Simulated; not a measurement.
# Simulated STM of V(100)-c(2x2)-Na, hollow site

Aim: Tersoff-Hamann images and vacuum spectra of V(100)-c(2x2)-Na, hollow site.

Calculated with an electronic-structure code; plane-wave DFT, PBE, built-in PAW, in the first sound run; inputs show where later runs differ.

This is a report of a sequence of runs, with most program output left out.

### Step 1. The structure

The cell holds 11 atoms: 10 V and 1 Na. Its edges and angles: a = 4.271 Å, b = 4.271 Å, c = 25.494 Å, α = 90.0°, β = 90.0°, γ = 90.0°. Vacuum lies along c.

Coordinates:

```cif
data_structure
_symmetry_space_group_name_H-M 'P 1'
_symmetry_Int_Tables_number 1
_cell_length_a 4.2709
_cell_length_b 4.2709
_cell_length_c 25.4942
_cell_angle_alpha 90.000
_cell_angle_beta 90.000
_cell_angle_gamma 90.000
_cell_volume 465.03
loop_
_atom_site_label
_atom_site_type_symbol
_atom_site_fract_x
_atom_site_fract_y
_atom_site_fract_z
_atom_site_occupancy
V1 V 0.00000 0.00000 0.33341 1
V2 V 0.50000 0.50000 0.33341 1
V3 V 0.00000 0.50000 0.39264 1
V4 V 0.50000 0.00000 0.39264 1
V5 V 0.00000 0.00000 0.45187 1
V6 V 0.50000 0.50000 0.45187 1
V7 V 0.00000 0.50000 0.51110 1
V8 V 0.50000 0.00000 0.51110 1
V9 V 0.00000 0.00000 0.57033 1
V10 V 0.50000 0.50000 0.57033 1
Na11 Na 0.50000 0.00000 0.66659 1
```

### Step 2. Relaxing the slab

The structure is relaxed first, because levels and dipoles at a surface follow the positions of the outer atoms.

File input.yaml:

```yaml
crystal:
  lattice:
    - [4.2709249584, 0.0, 0.0]
    - [0.0, 4.2709249584, 0.0]
    - [0.0, 0.0, 25.4941686984]
  atoms:
    - { symbol: V, position: [0.0, 0.0, 0.3334095769] }
    - { symbol: V, position: [0.5, 0.5, 0.3334095769] }
    - { symbol: V, position: [0.0, 0.5, 0.3926388077] }
    - { symbol: V, position: [0.5, 0.0, 0.3926388077] }
    - { symbol: V, position: [0.0, 0.0, 0.4518680384] }
    - { symbol: V, position: [0.5, 0.5, 0.4518680384] }
    - { symbol: V, position: [0.0, 0.5, 0.5110972691] }
    - { symbol: V, position: [0.5, 0.0, 0.5110972691] }
    - { symbol: V, position: [0.0, 0.0, 0.5703264998] }
    - { symbol: V, position: [0.5, 0.5, 0.5703264998] }
    - { symbol: Na, position: [0.5, 0.0, 0.6665904231] }
kpoints:
  mp_grid: { grid: [7, 7, 1] }
hamiltonian:
  xc: pbe
scf:
  occupations: { method: fermi_dirac, width: 0.1 }
  convergence: { dr2_threshold: 1.0e-08 }
efield:
  axis: 3
  dipole_correction: true
  ramp_position: 0.97
  ramp_width: 0.06
relax:
  f_tol: 0.015
  max_steps: 90
  constraints: [{ sites: [0, 1, 2, 3] }]
output:
  write_potential: true
  write_density: true
  volumetric_format: npy
```

Run with:

```sh
$ dft run input.yaml --threads 4 --pin off --max-ram 6144MiB --backend cpu --events-out ev --progress --plain --runs-dir out
```

The job ended after 41 s (4 threads of Intel Xeon Platinum 8559C (Emerald Rapids), shared host; peak memory 1.2 GiB).

This run has no spin polarisation, although V can carry a moment.

Relaxation path:

```csv
step,energy less that of the first step (eV),largest force component (eV/Å)
1,0.0000,1.1728
2,-0.2734,0.4709
3,-0.3072,0.1616
4,-0.3102,0.0264
5,-0.3103,0.0241
6,-0.3104,0.0005
```

The run keeps the 8 symmetry operations that it works with, so distortions that break them were not tested.

The atoms that moved most (Å):

```csv
atom,dx,dy,dz,length
V9,0.000,0.000,-0.267,0.267
V10,0.000,0.000,-0.267,0.267
Na11,0.000,0.000,-0.190,0.190
V5,0.000,0.000,-0.050,0.050
V6,0.000,0.000,-0.050,0.050
V7,0.000,0.000,-0.037,0.037
V8,0.000,0.000,-0.026,0.026
```

Numbers from this step:

| Item | Value |
| --- | --- |
| energy at zero smearing | -30605.1652 eV |
| work function, upper face | 2.293 eV |
| work function, lower face | 3.837 eV |
| dipole along the normal | 0.1557 e·Å |
| step between the vacuum levels | -1.544 eV |

The relaxation took 6 steps and lowered the energy by 0.31 eV; the largest force on the free atoms ends at 4.9e-4 eV/Å.

The work function of the upper face is 2.29 eV.

### Step 3. Band densities for the images

This step: plane-wave DFT, PBE, built-in PAW; Tersoff-Hamann images.

In the Tersoff-Hamann model the current follows the density of the states between the Fermi level and the bias, at the tip's place. That density is a faint tail, so the mesh is dense, empty bands are added and converged tightly, and narrow windows give the spectrum.

File input.yaml:

```yaml
crystal:
  lattice:
    - [4.2709249584, 0.0, 0.0]
    - [0.0, 4.2709249584, 0.0]
    - [0.0, 0.0, 25.4941686984]
  atoms:
    - { symbol: V, position: [0.0, 0.0, 0.3334095769] }
    - { symbol: V, position: [0.5, 0.5, 0.3334095769] }
    - { symbol: V, position: [0.0, 0.5, 0.3926388077] }
    - { symbol: V, position: [0.5, 0.0, 0.3926388077] }
    - { symbol: V, position: [0.0, 0.0, 0.4499213821] }
    - { symbol: V, position: [0.5, 0.5, 0.4499213821] }
    - { symbol: V, position: [0.0, 0.5, 0.5096596704] }
    - { symbol: V, position: [0.5, 0.0, 0.5100969323] }
    - { symbol: V, position: [0.0, 0.0, 0.5598712488] }
    - { symbol: V, position: [0.5, 0.5, 0.5598712488] }
    - { symbol: Na, position: [0.5, 0.0, 0.6591277303] }
kpoints:
  mp_grid: { grid: [14, 14, 1] }
hamiltonian:
  xc: pbe
scf:
  occupations: { method: fermi_dirac, width: 0.05 }
  convergence: { dr2_threshold: 1.0e-09 }
  n_extra_bands: 23
efield:
  axis: 3
  dipole_correction: true
  ramp_position: 0.97
  ramp_width: 0.06
output:
  band_densities:
    - { e_range: [-0.1, 0] }
    - { e_range: [-0.5, 0] }
    - { e_range: [-1.0, 0] }
    - { e_range: [0, 0.1] }
    - { e_range: [0, 0.5] }
    - { e_range: [0, 1.0] }
    - { e_range: [-2.0, -1.8] }
    - { e_range: [-1.8, -1.6] }
    - { e_range: [-1.6, -1.4] }
    - { e_range: [-1.4, -1.2] }
    - { e_range: [-1.2, -1.0] }
    - { e_range: [-1.0, -0.8] }
    - { e_range: [-0.8, -0.6] }
    - { e_range: [-0.6, -0.4] }
    - { e_range: [-0.4, -0.2] }
    - { e_range: [-0.2, 0.0] }
    - { e_range: [0.0, 0.2] }
    - { e_range: [0.2, 0.4] }
    - { e_range: [0.4, 0.6] }
    - { e_range: [0.6, 0.8] }
    - { e_range: [0.8, 1.0] }
    - { e_range: [1.0, 1.2] }
    - { e_range: [1.2, 1.4] }
    - { e_range: [1.4, 1.6] }
    - { e_range: [1.6, 1.8] }
    - { e_range: [1.8, 2.0] }
  band_residual_tolerance: 0.0001
  dos: { projected: true, e_range: [-5, 4] }
  write_potential: true
  write_density: true
  volumetric_format: npy
```

Run time: 66 s. Hardware: 4 threads; peak memory 2.3 GiB.

This step gave:

- energy at zero smearing: -30605.1693 eV
- work function, upper face: 2.280 eV
- work function, lower face: 3.867 eV
- dipole along the normal: 0.1600 e·Å
- decay constant at -0.1 V: 0.8256 Å⁻¹
- decay constant at -0.5 V: 0.8096 Å⁻¹
- decay constant at -1 V: 0.8281 Å⁻¹
- decay constant at +0.1 V: 0.7555 Å⁻¹
- decay constant at +0.5 V: 0.7371 Å⁻¹
- decay constant at +1 V: 0.5524 Å⁻¹
- step between the vacuum levels: -1.587 eV

Tip height over the top atom over a1 and a2. Constant current at the density 1.782e-04 e/Å^3, sample bias +0.5 V.

Ten even steps from '_' (3.36 Å) to '@' (3.61 Å), each cell a mean:
```
++++++++******####%%%%@@@@@@@@@@@@@@@@@@%%%%####******++++++
++++++++++****####%%%%%%@@@@@@@@@@@@@@%%%%%%####****++++++++
======++++++****####%%%%%%@@@@@@@@@@%%%%%%####****++++++====
--========++++****####%%%%%%%%%%%%%%%%%%####****++++========
--------====++++****######%%%%%%%%%%######****++++====------
::::::------====++++****##############****++++====------::::
....::::::----====++++******************++++====----::::::..
........::::----====++++++**********++++++====----::::......
______......::----====++++++++++++++++++====----::......____
________....::::----====++++++++++++++====----::::....______
__________..::::----======++++++++++======----::::..________
________....::::----====++++++++++++++====----::::....______
________....::::--======++++++++++++++======--::::....______
____......::::----====++++++******++++++====----::::......__
......::::----====++++++**************++++++====----::::....
::::::::----====++++******##########******++++====----::::::
--------======++++****########%%########****++++======------
----======++++****######%%%%%%%%%%%%%%######****++++======--
========++++****####%%%%%%%%@@@@@@%%%%%%%%####****++++======
====++++++****####%%%%%%@@@@@@@@@@@@@@%%%%%%####****++++++==
++++++++******####%%%%@@@@@@@@@@@@@@@@@@%%%%####******++++++
++++++++****####%%%%%%@@@@@@@@@@@@@@@@@@%%%%%%####****++++++
```
Columns: a1 from 0 to 0.967; rows upwards: a2 from 0 to 0.967.

Tip height over the top atom over a1 and a2. Constant current at the density 1.789e-03 e/Å^3, sample bias +1 V.

Ten even steps from '0' (3.36 Å) to '9' (3.61 Å), each cell a mean:
```
555566777889999999998877766555
555556677888999999988877665555
444555667788899999888776655544
444445566778888888887766554444
333344556677788888777665544333
222333445566777777766554433322
112223344556666666665544332221
111122334455566666555443322111
000111233445555555554433211100
000011223344555555544332211000
000001223344455555444332210000
000011223344555555544332211000
000011223444555555544432211000
011112234455556665555443221111
111223344556666666665544332211
222233445566677777666554433222
333344456667778887776665444333
334445566777888888877766554443
444455667788889998888776655444
455556677888999999988877665555
555566677889999999998877666555
555566778889999999998887766555
```
Columns: a1 from 0 to 0.967; rows upwards: a2 from 0 to 0.967.

Tip height over the top atom over a1 and a2. Constant current at the density 1.297e-04 e/Å^3, sample bias -0.5 V.

Ten even steps from '_' (3.39 Å) to '@' (3.59 Å), each cell a mean:
```
++++++++******####%%%%@@@@@@@@@@@@@@@@@@%%%%####******++++++
====++++++****####%%%%%%@@@@@@@@@@@@@@%%%%%%####****++++++==
======++++++****####%%%%%%@@@@@@@@@@%%%%%%####****++++++====
----======++++****####%%%%%%%%%%%%%%%%%%####****++++======--
--------====++++****########%%%%%%########****++++====------
::::::------====++++****##############****++++====------::::
......::::----====++++******************++++====----::::....
........::::----====++++++**********++++++====----::::......
______......::::--======++++++++++++++======--::::......____
________....::::----======++++++++++======----::::....______
__________....::----======++++++++++======----::....________
________....::::----======++++++++++======----::::....______
________....::::----====++++++++++++++====----::::....______
____......::::----====++++++******++++++====----::::......__
......::::::--====++++++**************++++++====--::::::....
::::::::----====++++******##########******++++====----::::::
----------====++++****##################****++++====--------
------====++++****######%%%%%%%%%%%%%%######****++++====----
========++++****####%%%%%%%%@@@@@@%%%%%%%%####****++++======
====++++++****####%%%%%%@@@@@@@@@@@@@@%%%%%%####****++++++==
++++++++++****####%%%%@@@@@@@@@@@@@@@@@@%%%%####****++++++++
++++++++******####%%%%@@@@@@@@@@@@@@@@@@%%%%####******++++++
```
Columns: a1 from 0 to 0.967; rows upwards: a2 from 0 to 0.967.

Tip height over the top atom over a1 and a2. Constant current at the density 1.619e-04 e/Å^3, sample bias -1 V.

Ten even steps from '0' (3.39 Å) to '9' (3.59 Å), each cell a mean:
```
555556677889999999998877665555
445556677888999999988877665554
444455667788899999888776655444
334445566777888888877766554443
333344556667778887776665544333
222233445566777777766554433222
111223344555666666655544332211
111112234455566666555443221111
000111223344555555544332211100
000011223344455555444332211000
000001123344455555444332110000
000011223344455555444332211000
000011223344555555544332211000
001112233445555655554433221110
111222334455666666655443322211
222233445566677777666554433222
233334455667777777776655443333
333445566777888888877766554433
444455667778889998887776655444
445556677788999999988777665554
555556677889999999998877665555
555566677889999999998877666555
```
Columns: a1 from 0 to 0.967; rows upwards: a2 from 0 to 0.967.

Density over a1 and a2. Constant height 3.5 Å over the top atom, sample bias -1 V.

Values in units of 1e-4 e/Å³, 12 rows by 16 columns, each cell a mean:
```
1.6 1.6 1.7 1.7 1.7 1.8 1.8 1.9 1.9 1.9 1.8 1.8 1.7 1.7 1.6 1.6
1.6 1.6 1.6 1.7 1.7 1.8 1.8 1.8 1.8 1.8 1.8 1.7 1.7 1.6 1.6 1.6
1.5 1.5 1.6 1.6 1.6 1.7 1.7 1.8 1.8 1.8 1.7 1.7 1.6 1.6 1.5 1.5
1.5 1.5 1.5 1.5 1.6 1.6 1.7 1.7 1.7 1.7 1.7 1.6 1.6 1.5 1.5 1.5
1.4 1.4 1.4 1.5 1.5 1.6 1.6 1.6 1.6 1.6 1.6 1.6 1.5 1.5 1.4 1.4
1.4 1.4 1.4 1.5 1.5 1.5 1.6 1.6 1.6 1.6 1.6 1.5 1.5 1.4 1.4 1.4
1.4 1.4 1.4 1.5 1.5 1.6 1.6 1.6 1.6 1.6 1.6 1.5 1.5 1.4 1.4 1.4
1.4 1.4 1.5 1.5 1.5 1.6 1.6 1.7 1.7 1.6 1.6 1.6 1.5 1.5 1.4 1.4
1.5 1.5 1.5 1.6 1.6 1.7 1.7 1.7 1.7 1.7 1.7 1.6 1.6 1.5 1.5 1.5
1.5 1.5 1.6 1.6 1.7 1.7 1.8 1.8 1.8 1.8 1.7 1.7 1.6 1.6 1.6 1.5
1.6 1.6 1.6 1.7 1.7 1.8 1.8 1.9 1.9 1.8 1.8 1.8 1.7 1.7 1.6 1.6
1.6 1.6 1.7 1.7 1.8 1.8 1.9 1.9 1.9 1.9 1.8 1.8 1.7 1.7 1.6 1.6
```
Columns: a1 from 0 to 0.967; rows upwards: a2 from 0 to 0.967.

Table of local density of states 4 A over the top atom by energy, zero at the Fermi level; values in e/(Å³ eV):

```csv
energy (eV),mean over the cell,over Na (atom 11),over V (atom 9)
-1.90,1.9e-6,2.3e-6,1.9e-6
-1.70,1.5e-6,1.9e-6,1.5e-6
-1.50,2.7e-6,3.7e-6,2.6e-6
-1.30,1.5e-4,1.6e-4,1.5e-4
-1.10,1.7e-4,1.9e-4,1.7e-4
-0.90,2.8e-5,3.2e-5,2.7e-5
-0.70,2.3e-5,2.6e-5,2.3e-5
-0.50,5.4e-5,6.1e-5,5.4e-5
-0.30,6.5e-5,7.2e-5,6.5e-5
-0.10,1.9e-4,2.1e-4,1.9e-4
-0.05,2.3e-4,2.6e-4,2.2e-4
0.05,1.3e-4,1.5e-4,1.3e-4
0.10,1.6e-4,1.9e-4,1.6e-4
0.30,1.0e-4,1.2e-4,1.0e-4
0.50,0.00115,0.00126,0.00115
0.70,9.0e-4,9.9e-4,9.0e-4
0.90,0.00289,0.00316,0.00288
1.10,0.00130,0.00140,0.00130
1.30,0.00351,0.00384,0.00351
1.50,0.00173,0.00195,0.00172
1.70,0.00256,0.00304,0.00254
1.90,0.00243,0.00296,0.00241
```

States from 0 to 0.5 eV. Planar mean of the window's density against height over the top atom:

```csv
height over the top atom (Å),planar mean of the window's density (e/Å³)
1.50,0.00222
1.75,0.00174
2.00,0.00132
2.25,9.8e-4
2.50,7.1e-4
2.75,5.1e-4
3.00,3.6e-4
3.25,2.5e-4
3.50,1.8e-4
3.75,1.2e-4
4.00,8.6e-5
4.25,5.9e-5
4.50,4.1e-5
4.75,2.8e-5
5.00,1.9e-5
5.25,1.3e-5
5.50,8.7e-6
5.75,5.9e-6
6.00,3.9e-6
6.25,2.7e-6
6.50,1.8e-6
6.75,1.2e-6
7.00,8.0e-7
```

Projected DOS per atom over height of the atomic layer and energy from the Fermi level. Layers: V2 V2 V2 V2 V2 Na from below.

Ten even steps from '0' (0.01 states/eV) to '9' (3.39 states/eV), each cell a mean:
```
366630
453320
943250
513151
612161
933291
632231
533340
644340
766571
444562
332330
343330
443330
133430
123320
112110
000000
000000
000000
000000
000000
```
Columns: height of the atomic layer (Å) from 8.5 to 16.8 (not evenly spaced); rows upwards: energy from the Fermi level (eV) from -4.97 to 2.17.

Band density in the ca plane at fractional y = 0.000, with atoms of V and Na within 0.2 Å of it.

Values in units of 1e-2 Å⁻³, 6 rows by 16 columns, each cell a mean:
```
2.3 5.5 0.4 1.5 2.6 0.3 3.9 3.0 0.3 0.2 0.1 0.0 0.0 0.0 0.0 0.0
0.4 0.8 0.8 0.7 0.5 1.0 1.3 0.6 0.2 0.1 0.1 0.1 0.0 0.0 0.0 0.0
0.2 0.4 4.9 1.5 0.5 5.7 1.5 0.3 0.1 0.2 0.1 0.1 0.0 0.0 0.0 0.0
0.2 0.5 3.5 1.3 0.5 4.1 1.4 0.4 0.1 0.1 0.1 0.1 0.0 0.0 0.0 0.0
0.6 1.3 0.5 0.7 0.7 0.6 1.5 0.9 0.2 0.2 0.1 0.1 0.0 0.0 0.0 0.0
3.1 8.1 0.4 1.9 3.8 0.3 5.2 4.0 0.3 0.2 0.1 0.0 0.0 0.0 0.0 0.0
```
Columns run along c (16.0 Å, from fractional 0.30 to 0.92 of the cell), rows up along a (4.3 Å). Atoms in or near the plane, at fractional coordinates: V at (0.33, 0.00), V at (0.39, 0.50), V at (0.45, 0.00), V at (0.51, 0.50), V at (0.56, 0.00), Na at (0.66, 0.50).

Band density in the ca plane at fractional y = 0.000, with atoms of V and Na within 0.2 Å of it.

Ten steps, logarithmic in the rise over the least value, from '0' (0.00 Å⁻³) to '9' (0.81 Å⁻³), each cell a mean:
```
46898532247873223588632111100000000000000000
34565433345553223466421111100000000000000000
22333333333333334444321110000000000000000000
12223456543334566433211100000000000000000000
11122478742223787422111001100000000000000000
11122379732222798412111001100000000000000000
11222467643234677532211000000000000000000000
22233344443333444443211100000000000000000000
23444433334443333455321111000000000000000000
35787532346763223577532111100000000000000000
47998632237873223689632111100000000000000000
```
Columns run along c (16.0 Å, from fractional 0.30 to 0.92 of the cell), rows up along a (4.3 Å). Atoms in or near the plane, at fractional coordinates: V at (0.33, 0.00), V at (0.39, 0.50), V at (0.45, 0.00), V at (0.51, 0.50), V at (0.56, 0.00), Na at (0.66, 0.50).

Band density in the ca plane at fractional y = 0.000, with atoms of V and Na within 0.2 Å of it.

Ten steps, logarithmic in the rise over the least value, from '0' (0.0 Å⁻³) to '9' (1.6 Å⁻³), each cell a mean:
```
36898533347874334688742111000000000000000000
24565433345654334566432111000000000000000000
22334344444333334444321110000000000000000000
12233466543334566433211100000000000000000000
12223478743224788522211001100000000000000000
12222489742223798422211001100000000000000000
12223477643234677532211100000000000000000000
22233445443334444443211100000000000000000000
23444433344443333455321110000000000000000000
35786533346764334577632111000000000000000000
46998643248973234699742111000000000000000000
```
Columns run along c (16.0 Å, from fractional 0.30 to 0.92 of the cell), rows up along a (4.3 Å). Atoms in or near the plane, at fractional coordinates: V at (0.33, 0.00), V at (0.39, 0.50), V at (0.45, 0.00), V at (0.51, 0.50), V at (0.56, 0.00), Na at (0.66, 0.50).

By hand: a state at energy E under a flat barrier decays with κ = 0.512 √(barrier in eV) Å⁻¹. For the window at +0.1 V the mean barrier is 2.28 − (+0.05) = 2.23 eV, so κ = 0.77 Å⁻¹ for states at the zone centre; the fit gives 0.76 Å⁻¹. The two agree.

Over the biases and setpoints the corrugation runs from 0.20 to 0.25 Å.

[end of part 1 of 2]

[Logs are printed without paths, hosts, clocks, repeated set-up lines and the standing remarks that a program may print on its own settings, such as how far it seeks lower states.]

[Hosts, paths, dates, database ids (printed as entryN), source tags and the programs' standing remarks are cut or masked in the printed files.]
